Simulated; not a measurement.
# Amorphous Ga2O3: valence band and core levels, part 3 of 7

Aim: make a small model of amorphous Ga2O3 and see how disorder spreads its core levels and valence spectrum.

DFT, PBE, plane-wave PAW, scalar-relativistic; PAW set soft_1.

So far. Step 3 (Dynamics at 3000 K): Beyond half the shortest lattice vector, 3.9 Å, g(r) counts periodic images.

**4. Dynamics at 1650 K**

A short run with the thermostat set to 1650 K, starting from rest and too brief to equilibrate, lets it settle further; the cutoff and mesh are cut down, since only a plausible structure is wanted.

File input.yaml:

```yaml
crystal:
  lattice:
    - [7.7740536044, 0.0, 0.0]
    - [0.0, 7.7740536044, 0.0]
    - [0.0, 0.0, 7.7740536044]
  atoms:
    - { symbol: Ga, position: [0.7020870965, 0.9865997719, 0.7486408855] }
    - { symbol: Ga, position: [0.1867353717, 0.2559155677, 0.6913952373] }
    - { symbol: Ga, position: [0.0192112128, 0.8969795705, 1.0226560701] }
    - { symbol: Ga, position: [0.5833082853, 0.4133200743, 0.2745895561] }
    - { symbol: Ga, position: [0.4259638584, 0.6440027772, 0.5611268962] }
    - { symbol: Ga, position: [0.6245469715, 1.0247972046, 0.159800323] }
    - { symbol: Ga, position: [0.2984082493, 0.6178740586, -0.096047891] }
    - { symbol: Ga, position: [0.8564929079, 0.6872966223, 0.3963336985] }
    - { symbol: Ga, position: [0.6043121451, 0.3870880134, 0.7600364065] }
    - { symbol: Ga, position: [0.915187693, 0.2937068003, 1.0640286462] }
    - { symbol: Ga, position: [0.0912013305, 0.8398283644, 0.6754383231] }
    - { symbol: Ga, position: [0.7300648876, 0.7011488762, 0.9790335966] }
    - { symbol: Ga, position: [0.9036302425, 0.2806281673, 0.4801915521] }
    - { symbol: Ga, position: [0.3186250796, 0.051664924, 0.3588365889] }
    - { symbol: Ga, position: [1.2167270946, 0.5438691604, 0.2578087207] }
    - { symbol: Ga, position: [0.2863329765, 1.2152708949, 0.0222816808] }
    - { symbol: O, position: [0.0450999049, 0.4171044675, 0.6285449137] }
    - { symbol: O, position: [0.2020010196, 1.0120481642, 0.1138581602] }
    - { symbol: O, position: [0.3997916595, 0.4342028796, 0.4540821519] }
    - { symbol: O, position: [0.7472851465, 0.4874481085, 0.4396092606] }
    - { symbol: O, position: [0.8725101681, 0.8158184123, 0.8631196599] }
    - { symbol: O, position: [0.4439141339, 0.8780709078, 0.5060542393] }
    - { symbol: O, position: [1.0361225571, 0.682625203, 0.2348114892] }
    - { symbol: O, position: [0.5600183083, -0.0730920468, -0.0458717604] }
    - { symbol: O, position: [0.718883269, 0.8178251514, 0.2821061723] }
    - { symbol: O, position: [0.8217112279, 0.2570719416, 0.7071585827] }
    - { symbol: O, position: [0.5605239789, 0.6383623472, -0.1975223682] }
    - { symbol: O, position: [1.1943536457, 0.0448886404, 0.7442664466] }
    - { symbol: O, position: [0.3930995334, 0.6293630963, 0.114334312] }
    - { symbol: O, position: [0.7597010159, 0.5083184128, 0.0492045037] }
    - { symbol: O, position: [-0.1157434259, 0.8697377842, 0.5653441655] }
    - { symbol: O, position: [0.119883576, 0.1947788078, 0.4170868009] }
    - { symbol: O, position: [0.0874185319, 0.6874193449, 0.8692808167] }
    - { symbol: O, position: [0.5649345744, 1.1493009726, 0.6772909763] }
    - { symbol: O, position: [0.3231712992, 0.3991186956, 0.8591503187] }
    - { symbol: O, position: [0.1221197743, 0.3895470594, 0.0794780963] }
    - { symbol: O, position: [0.869472251, 1.0769359684, -0.0145090291] }
    - { symbol: O, position: [0.1877661541, 0.6122237802, 0.4871670478] }
    - { symbol: O, position: [0.780963673, 0.2363497757, 0.2753985765] }
    - { symbol: O, position: [0.4798594698, 0.1992679676, 0.1680484606] }
kpoints:
  mp_grid: { grid: [1, 1, 1] }
scf:
  occupations: { method: fermi_dirac, width: 0.1 }
  n_extra_bands: 26
hamiltonian:
  xc: pbe
  pseudopotentials: { kind: paw, paw: { folder: soft_1 } }
output:
  forces: true
basis:
  ecutwfc: 320
md:
  timestep: 1.5
  n_steps: 396
  ensemble: nvt_langevin
  temperature: 1650
  seed: 2
```

Started as:

```bash
$ dft run input.yaml --threads 8 --pin off --max-ram 23552MiB --backend cpu --events-out ev --progress --plain --runs-dir out
```

Numbers of over 12 decimals in the logs are rounded to 6 here.

What it wrote:

```text
[...]
Crystal: 40 atoms, lattice volume = 469.832 Å³
Basis set: ecut = 320 eV, 6043 PW (Γ), exchange–correlation on 96×96×96 points (8 copies of the dense FFT grid, shifted against one another)
Bands: 202, of which v1, the nominal top of the filled ones, is band 176 counted from 1 (175 counted from 0)
Symmetry: 1 space group operations
k-points: 1
[...]
SCF iter   1: F=—  HF=-74138.500680 eV  |F-HF|=—  |Δ(HF+E_count)|=         —  Δρ=1.12e-1  dr2=3.31e1  ethr=3.10e-3  ⟨swp⟩=5.0  Hψ=639  notcnv=0  defer=8
[...]
SCF iter  15: F=-74127.638775 eV  HF=-74127.638775 eV  |F-HF|=2.11e-9  |Δ(HF+E_count)|=  5.97e-10  Δρ=1.19e-6  dr2=4.98e-9  ethr=1.14e-11  ⟨swp⟩=3.0  Hψ=556  notcnv=0
SCF 1 converged in 15 iterations: F = -74127.638775 eV  dr2 = 4.98e-9
[...]
md step     0: t =     0.00 fs  T =     0.0 K  F+E_penalty+E_count = -74127.63877541 eV  E_kin = 0.000000 eV  (15 SCF iters)
[...]
SCF iter   9: F=-74127.908273 eV  HF=-74127.908273 eV  |F-HF|=4.42e-9  |Δ(HF+E_count)|=   3.42e-9  Δρ=1.50e-6  dr2=8.17e-9  ethr=1.14e-11  ⟨swp⟩=4.0  Hψ=562  notcnv=0
SCF 2 converged in 9 iterations: F = -74127.908273 eV  dr2 = 8.17e-9
md step     1: t =     1.50 fs  T =   114.8 K  F+E_penalty+E_count = -74127.90827274 eV  E_kin = 0.593524 eV  (9 SCF iters)
[...]
SCF iter  10: F=-74128.628867 eV  HF=-74128.628867 eV  |F-HF|=3.64e-9  |Δ(HF+E_count)|=   5.62e-9  Δρ=1.64e-6  dr2=8.47e-9  ethr=1.14e-11  ⟨swp⟩=4.0  Hψ=570  notcnv=0
SCF 3 converged in 10 iterations: F = -74128.628867 eV  dr2 = 8.47e-9
md step     2: t =     3.00 fs  T =   305.5 K  F+E_penalty+E_count = -74128.62886726 eV  E_kin = 1.579334 eV  (10 SCF iters)
[... from here on, the SCF cycles and remarks between the steps are left out ...]
md step     3: t =     4.50 fs  T =   520.7 K  F+E_penalty+E_count = -74129.62468899 eV  E_kin = 2.692022 eV  (10 SCF iters)
md step     4: t =     6.00 fs  T =   722.8 K  F+E_penalty+E_count = -74130.72068032 eV  E_kin = 3.737288 eV  (10 SCF iters)
md step     5: t =     7.50 fs  T =   981.2 K  F+E_penalty+E_count = -74131.80145665 eV  E_kin = 5.073335 eV  (7 SCF iters)
md step     6: t =     9.00 fs  T =  1211.8 K  F+E_penalty+E_count = -74132.79118395 eV  E_kin = 6.265470 eV  (8 SCF iters)
md step     7: t =    10.50 fs  T =  1360.7 K  F+E_penalty+E_count = -74133.60795826 eV  E_kin = 7.035219 eV  (8 SCF iters)
md step     8: t =    12.00 fs  T =  1486.8 K  F+E_penalty+E_count = -74134.21780747 eV  E_kin = 7.687173 eV  (7 SCF iters)
md step     9: t =    13.50 fs  T =  1597.1 K  F+E_penalty+E_count = -74134.62827227 eV  E_kin = 8.257886 eV  (8 SCF iters)
md step    10: t =    15.00 fs  T =  1683.5 K  F+E_penalty+E_count = -74134.83873685 eV  E_kin = 8.704291 eV  (11 SCF iters)
md step    11: t =    16.50 fs  T =  1688.1 K  F+E_penalty+E_count = -74134.88171226 eV  E_kin = 8.728057 eV  (8 SCF iters)
md step    12: t =    18.00 fs  T =  1688.9 K  F+E_penalty+E_count = -74134.85125991 eV  E_kin = 8.732103 eV  (8 SCF iters)
md step    13: t =    19.50 fs  T =  1585.3 K  F+E_penalty+E_count = -74134.82040816 eV  E_kin = 8.196688 eV  (8 SCF iters)
md step    14: t =    21.00 fs  T =  1625.4 K  F+E_penalty+E_count = -74134.81821139 eV  E_kin = 8.404046 eV  (8 SCF iters)
md step    15: t =    22.50 fs  T =  1585.6 K  F+E_penalty+E_count = -74134.86172637 eV  E_kin = 8.198429 eV  (7 SCF iters)
md step    16: t =    24.00 fs  T =  1547.4 K  F+E_penalty+E_count = -74134.97400060 eV  E_kin = 8.000557 eV  (8 SCF iters)
md step    17: t =    25.50 fs  T =  1689.7 K  F+E_penalty+E_count = -74135.12863241 eV  E_kin = 8.736289 eV  (7 SCF iters)
md step    18: t =    27.00 fs  T =  1726.5 K  F+E_penalty+E_count = -74135.29986179 eV  E_kin = 8.926655 eV  (7 SCF iters)
md step    19: t =    28.50 fs  T =  1697.4 K  F+E_penalty+E_count = -74135.44331952 eV  E_kin = 8.776156 eV  (9 SCF iters)
md step    20: t =    30.00 fs  T =  1712.9 K  F+E_penalty+E_count = -74135.52783134 eV  E_kin = 8.856475 eV  (11 SCF iters)
md step    21: t =    31.50 fs  T =  1624.2 K  F+E_penalty+E_count = -74135.55955727 eV  E_kin = 8.397976 eV  (9 SCF iters)
md step    22: t =    33.00 fs  T =  1615.4 K  F+E_penalty+E_count = -74135.53911640 eV  E_kin = 8.352229 eV  (8 SCF iters)
md step    23: t =    34.50 fs  T =  1641.3 K  F+E_penalty+E_count = -74135.50787435 eV  E_kin = 8.486019 eV  (8 SCF iters)
md step    24: t =    36.00 fs  T =  1606.0 K  F+E_penalty+E_count = -74135.48130691 eV  E_kin = 8.303450 eV  (8 SCF iters)
md step    25: t =    37.50 fs  T =  1594.6 K  F+E_penalty+E_count = -74135.48633454 eV  E_kin = 8.244867 eV  (8 SCF iters)
md step    26: t =    39.00 fs  T =  1596.3 K  F+E_penalty+E_count = -74135.54814841 eV  E_kin = 8.253392 eV  (8 SCF iters)
md step    27: t =    40.50 fs  T =  1675.1 K  F+E_penalty+E_count = -74135.63832421 eV  E_kin = 8.661143 eV  (8 SCF iters)
md step    28: t =    42.00 fs  T =  1669.5 K  F+E_penalty+E_count = -74135.71148212 eV  E_kin = 8.632032 eV  (8 SCF iters)
md step    29: t =    43.50 fs  T =  1756.2 K  F+E_penalty+E_count = -74135.73279188 eV  E_kin = 9.080274 eV  (8 SCF iters)
md step    30: t =    45.00 fs  T =  1691.5 K  F+E_penalty+E_count = -74135.68439669 eV  E_kin = 8.745964 eV  (10 SCF iters)
md step    31: t =    46.50 fs  T =  1665.7 K  F+E_penalty+E_count = -74135.58738894 eV  E_kin = 8.612277 eV  (7 SCF iters)
md step    32: t =    48.00 fs  T =  1615.2 K  F+E_penalty+E_count = -74135.48389471 eV  E_kin = 8.351198 eV  (7 SCF iters)
md step    33: t =    49.50 fs  T =  1640.3 K  F+E_penalty+E_count = -74135.40826810 eV  E_kin = 8.481104 eV  (7 SCF iters)
md step    34: t =    51.00 fs  T =  1570.4 K  F+E_penalty+E_count = -74135.35873800 eV  E_kin = 8.119546 eV  (8 SCF iters)
md step    35: t =    52.50 fs  T =  1572.4 K  F+E_penalty+E_count = -74135.31450054 eV  E_kin = 8.129686 eV  (8 SCF iters)
md step    36: t =    54.00 fs  T =  1470.4 K  F+E_penalty+E_count = -74135.28808817 eV  E_kin = 7.602593 eV  (8 SCF iters)
md step    37: t =    55.50 fs  T =  1469.8 K  F+E_penalty+E_count = -74135.29155258 eV  E_kin = 7.599381 eV  (7 SCF iters)
md step    38: t =    57.00 fs  T =  1441.6 K  F+E_penalty+E_count = -74135.28024775 eV  E_kin = 7.453629 eV  (8 SCF iters)
md step    39: t =    58.50 fs  T =  1506.2 K  F+E_penalty+E_count = -74135.24588967 eV  E_kin = 7.787758 eV  (8 SCF iters)
[...]
md step    57: t =    85.50 fs  T =  1443.3 K  F+E_penalty+E_count = -74136.39953675 eV  E_kin = 7.462677 eV  (8 SCF iters)
md step    58: t =    87.00 fs  T =  1439.1 K  F+E_penalty+E_count = -74136.43531798 eV  E_kin = 7.440673 eV  (8 SCF iters)
md step    59: t =    88.50 fs  T =  1430.7 K  F+E_penalty+E_count = -74136.44425142 eV  E_kin = 7.397246 eV  (8 SCF iters)
md step    60: t =    90.00 fs  T =  1432.6 K  F+E_penalty+E_count = -74136.42472353 eV  E_kin = 7.407038 eV  (10 SCF iters)
md step    61: t =    91.50 fs  T =  1424.1 K  F+E_penalty+E_count = -74136.39179894 eV  E_kin = 7.362920 eV  (7 SCF iters)
md step    62: t =    93.00 fs  T =  1464.8 K  F+E_penalty+E_count = -74136.37188562 eV  E_kin = 7.573384 eV  (8 SCF iters)
md step    63: t =    94.50 fs  T =  1487.5 K  F+E_penalty+E_count = -74136.38920999 eV  E_kin = 7.690912 eV  (8 SCF iters)
md step    64: t =    96.00 fs  T =  1418.4 K  F+E_penalty+E_count = -74136.45667299 eV  E_kin = 7.333633 eV  (8 SCF iters)
md step    65: t =    97.50 fs  T =  1416.0 K  F+E_penalty+E_count = -74136.55476172 eV  E_kin = 7.321440 eV  (7 SCF iters)
md step    66: t =    99.00 fs  T =  1434.1 K  F+E_penalty+E_count = -74136.64776369 eV  E_kin = 7.415005 eV  (7 SCF iters)
md step    67: t =   100.50 fs  T =  1469.8 K  F+E_penalty+E_count = -74136.69980836 eV  E_kin = 7.599421 eV  (7 SCF iters)
SCF iter   1: F=—  HF=-74136.705915 eV  |F-HF|=—  |Δ(HF+E_count)|=         —  Δρ=6.86e-4  dr2=7.37e-4  ethr=2.30e-6  ⟨swp⟩=4.0  Hψ=549  notcnv=0  defer=11
[...]
SCF iter   7: F=-74136.705952 eV  HF=-74136.705952 eV  |F-HF|=5.76e-9  |Δ(HF+E_count)|=   1.32e-8  Δρ=2.94e-6  dr2=3.85e-8  ethr=1.14e-11  ⟨swp⟩=2.0  Hψ=747  notcnv=0
SCF 69 converged in 7 iterations: F = -74136.705952 eV  dr2 = 3.85e-8
md step    68: t =   102.00 fs  T =  1426.0 K  F+E_penalty+E_count = -74136.70595157 eV  E_kin = 7.372964 eV  (7 SCF iters)
SCF iter   1: F=—  HF=-74136.693227 eV  |F-HF|=—  |Δ(HF+E_count)|=         —  Δρ=6.68e-4  dr2=7.73e-4  ethr=2.09e-6  ⟨swp⟩=3.
```

Elapsed: 6.3 min, on 8 threads of Intel Xeon 6975P-C (Granite Rapids), shared host; peak memory 0.61 GiB.

The trajectory, sampled:

| time (fs) | T (K) | potential (meV/atom) |
| --- | --- | --- |
| 0.0 | 0 | 0.0 |
| 39.0 | 1596 | -197.7 |
| 79.5 | 1552 | -209.5 |
| 118.5 | 1421 | -204.8 |
| 159.0 | 1784 | -215.8 |
| 198.0 | 1792 | -223.9 |
| 237.0 | 1519 | -233.2 |
| 277.5 | 1707 | -194.9 |
| 316.5 | 1717 | -162.7 |
| 357.0 | 1655 | -181.7 |
| 396.0 | 1718 | -189.6 |
| 435.0 | 2010 | -273.1 |
| 475.5 | 1575 | -270.8 |
| 514.5 | 1654 | -239.9 |
| 555.0 | 1918 | -242.5 |
| 594.0 | 1687 | -243.8 |

Mean square displacement at the end: Ga 0.51 Å², O 1.3 Å².

Positions (Å) and forces (eV/Å) at 594.0 fs:

```xyz
40
Lattice="7.774 0.000 0.000 0.000 7.774 0.000 0.000 0.000 7.774" Properties=species:S:1:pos:R:3:forces:R:3 pbc="T T T"
Ga    6.323    8.171    5.743   -0.763    1.813    2.412
Ga    1.457    1.888    5.180   -1.330    0.058    0.507
Ga    0.237    7.022    7.912   -0.902    0.151    2.397
Ga    3.804    3.889    2.004    1.887    1.460    1.320
Ga    3.364    5.600    4.788   -0.122   -0.748   -0.947
Ga    5.181    8.509    1.203    0.687    2.024   -0.368
Ga    2.028    4.071   -0.475    0.722    0.394    0.702
Ga    6.146    5.926    3.255   -0.803   -1.334   -2.726
Ga    5.286    3.446    6.062   -0.450    0.298   -0.213
Ga    7.143    3.128    8.206   -1.605   -1.251    0.983
Ga    0.661    6.100    5.348    0.138   -0.158   -1.231
Ga    4.635    6.106    8.133   -0.838   -0.986   -0.540
Ga    6.935    2.282    3.432   -0.288   -2.392   -0.670
Ga    2.478    0.511    2.800    0.982   -0.862    0.735
Ga    8.810    4.735    2.391    0.152    0.314    1.035
Ga    2.536    8.787    0.036   -0.340    1.373   -0.642
O     0.188    3.482    6.309   -0.675    0.463   -0.277
O     1.682    7.807    1.258   -0.879   -0.152   -0.433
O     4.775    4.761    3.915    0.690    0.337   -1.090
O     7.146    3.950    3.046    0.636    2.143   -0.122
O     6.124    6.991    7.252    2.354    0.240   -0.120
O     2.241    7.083    4.473    0.317   -0.097    0.136
O     7.513    5.987    1.695    0.201    0.307    0.898
O     3.948   -0.026   -0.234    0.030   -0.050   -0.258
O     4.580    7.130    2.359    0.718   -0.212   -0.220
O     7.058    4.576    5.760    0.382   -0.894    0.595
O     4.022    4.935   -1.346   -0.671   -0.699    0.500
O     8.235    0.885    6.671   -0.614   -1.454   -0.983
O     2.683    5.200    1.411    1.400    0.079   -0.551
O     5.434    4.490    0.788   -0.291   -1.540    0.958
O    -0.821    7.067    4.413    1.191   -0.325    0.869
O     1.061    1.458    3.538   -1.000    1.062    0.372
O     1.423    5.776    7.068   -0.878    1.648   -1.789
O     5.632    9.735    4.806    0.823   -0.365   -0.845
O     2.483    2.372    6.493    2.653    1.089    1.851
O     1.166    3.380    1.094   -1.483   -1.568   -1.697
O     5.505    9.773   -0.467    1.621    1.340    0.464
O     2.244    4.234    4.054   -1.774    0.344   -0.292
O     6.929    1.263    1.823   -1.600    1.143   -0.680
O     3.656    2.130    1.805   -0.276   -2.991   -0.038
```

The pair distribution g(r) has structure finer than the step of the table below, so its rows give means over 0.2 Å, whole bins alone (the curve runs from 0.0340 to 5.41 Å). Peaks (Å: height): O–O 1.39: 0.491, 2.89: 2.74, 3.03: 2.68, 5.14: 1.41; O–Ga 1.94: 6.05, 4.32: 1.55; Ga–Ga 2.96: 2.82, 3.30: 2.66, 3.84: 1.60, 4.52: 0.971, 4.66: 0.939, 4.86: 1.75, 5.14: 1.40.

From the last frames. The pair distribution g(r) by r; means over each step:

| r (Å) | O–O | O–Ga | Ga–Ga |
| --- | --- | --- | --- |
| 1.2 | 0 | 0 | 0 |
| 1.4 | 0.245 | 0 | 0 |
| 1.6 | 0.0672 | 0.244 | 0 |
| 1.8 | 0 | 2.93 | 0 |
| 2.0 | 0 | 3.62 | 0 |
| 2.2 | 0.00460 | 1.81 | 0 |
| 2.4 | 0.558 | 0.715 | 0 |
| 2.6 | 1.33 | 0.267 | 0.258 |
| 2.8 | 1.95 | 0.547 | 1.13 |
| 3.0 | 2.49 | 0.483 | 2.44 |
| 3.2 | 1.93 | 0.492 | 1.92 |
| 3.4 | 1.01 | 0.842 | 1.66 |
| 3.6 | 0.729 | 0.929 | 0.910 |
| 3.8 | 0.624 | 1.01 | 1.36 |
| 4.0 | 0.602 | 1.24 | 0.883 |
| 4.2 | 0.660 | 1.26 | 0.668 |
| 4.4 | 0.505 | 1.32 | 0.606 |
| 4.6 | 0.767 | 1.29 | 0.791 |
| 4.8 | 1.04 | 1.00 | 0.907 |
| 5.0 | 1.22 | 1.17 | 0.703 |
| 5.2 | 1.26 | 0.940 | 1.00 |

Beyond half the shortest lattice vector, 3.9 Å, g(r) counts periodic images.

Numbers from this step:

```yaml
free_energy: -74137.3900 eV
fermi_energy: 8.828 eV
gap_by_band_count: 2.364 eV
```

[end of part 3 of 7]

[Logs are printed without paths, hosts, clocks, repeated set-up lines and the standing remarks that a program may print on its own settings, such as how far it seeks lower states.]

[Hosts, paths, dates, database ids (printed as entryN), source tags and the programs' standing remarks are cut or masked in the printed files.]

[Maps of the electrostatic potential energy from the program leave out the sawtooth potential of an applied field or a dipole correction, so their vacuum need not be flat; work functions include it.]
